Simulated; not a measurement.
Records of electronic-structure calculations.

```
Simulated STM of 2H-TaSTe, 3 layers, AA
1.0
     3.44589    0.00000    0.00000
    -1.72294    2.98422    0.00000
     0.00000    0.00000   34.27129
Te Ta S
3 3 3
Direct
  0.33333 0.66667 0.24802
  0.33333 0.66667 0.45131
  0.33333 0.66667 0.65470
  0.00000 0.00000 0.30440
  0.00000 0.00000 0.50773
  0.00000 0.00000 0.71114
  0.33333 0.66667 0.34524
  0.33333 0.66667 0.54862
  0.33333 0.66667 0.75198
# method: plane-wave DFT, LDA, built-in PAW; Tersoff-Hamann images (and 3 further levels or steps)
# program: unnamed code
# settings of one run: cutoff 420 eV, 18×18×1 k-mesh, Fermi-Dirac occupations, smearing width 0.05 eV, surface 2H-TaSTe, 3 layers, AA, biases (-0.8, -2, -3, 0.8, 2, 3) V, heights (2.5, 4) Å
# cost: 6 runs, 9.5 min in all on 4 threads of Arm Neoverse V1, shared host (the runs of this entry)
# notes: The program’s warnings: published levels not confirmed and xc potential rough in thin density. The first relaxation ran with spin and lost its moment, and the later runs have none; other magnetic states were not tried. Spin-orbit coupling is left out, which matters for the bands of elements this heavy.
# work function: 5.61 eV
# filled states, sample bias -0.8 V, setpoint the mean density at 2.5 Å: corrugation 0.71 Å, highest over S
# filled states, sample bias -0.8 V, setpoint the mean density at 4 Å: corrugation 0.47 Å, highest over S
# filled states, sample bias -2 V, setpoint the mean density at 2.5 Å: corrugation 0.86 Å, highest over S
# filled states, sample bias -2 V, setpoint the mean density at 4 Å: corrugation 0.41 Å, highest over S
# filled states, sample bias -3 V, setpoint the mean density at 2.5 Å: corrugation 0.70 Å, highest over S
# filled states, sample bias -3 V, setpoint the mean density at 4 Å: corrugation 0.31 Å, highest over S
# empty states, sample bias +0.8 V, setpoint the mean density at 2.5 Å: corrugation 0.67 Å, highest over S
# empty states, sample bias +0.8 V, setpoint the mean density at 4 Å: corrugation 0.13 Å, highest over S
# empty states, sample bias +2 V, setpoint the mean density at 2.5 Å: corrugation 0.60 Å, highest over S
# empty states, sample bias +2 V, setpoint the mean density at 4 Å: corrugation 0.11 Å, highest over S
# empty states, sample bias +3 V, setpoint the mean density at 2.5 Å: corrugation 0.60 Å, highest over S
# empty states, sample bias +3 V, setpoint the mean density at 4 Å: corrugation 0.12 Å, highest over S
```

[Logs are printed without paths, hosts, clocks, repeated set-up lines and the standing remarks that a program may print on its own settings, such as how far it seeks lower states.]

[Hosts, paths, dates, database ids (printed as entryN), source tags and the programs' standing remarks are cut or masked in the printed files.]
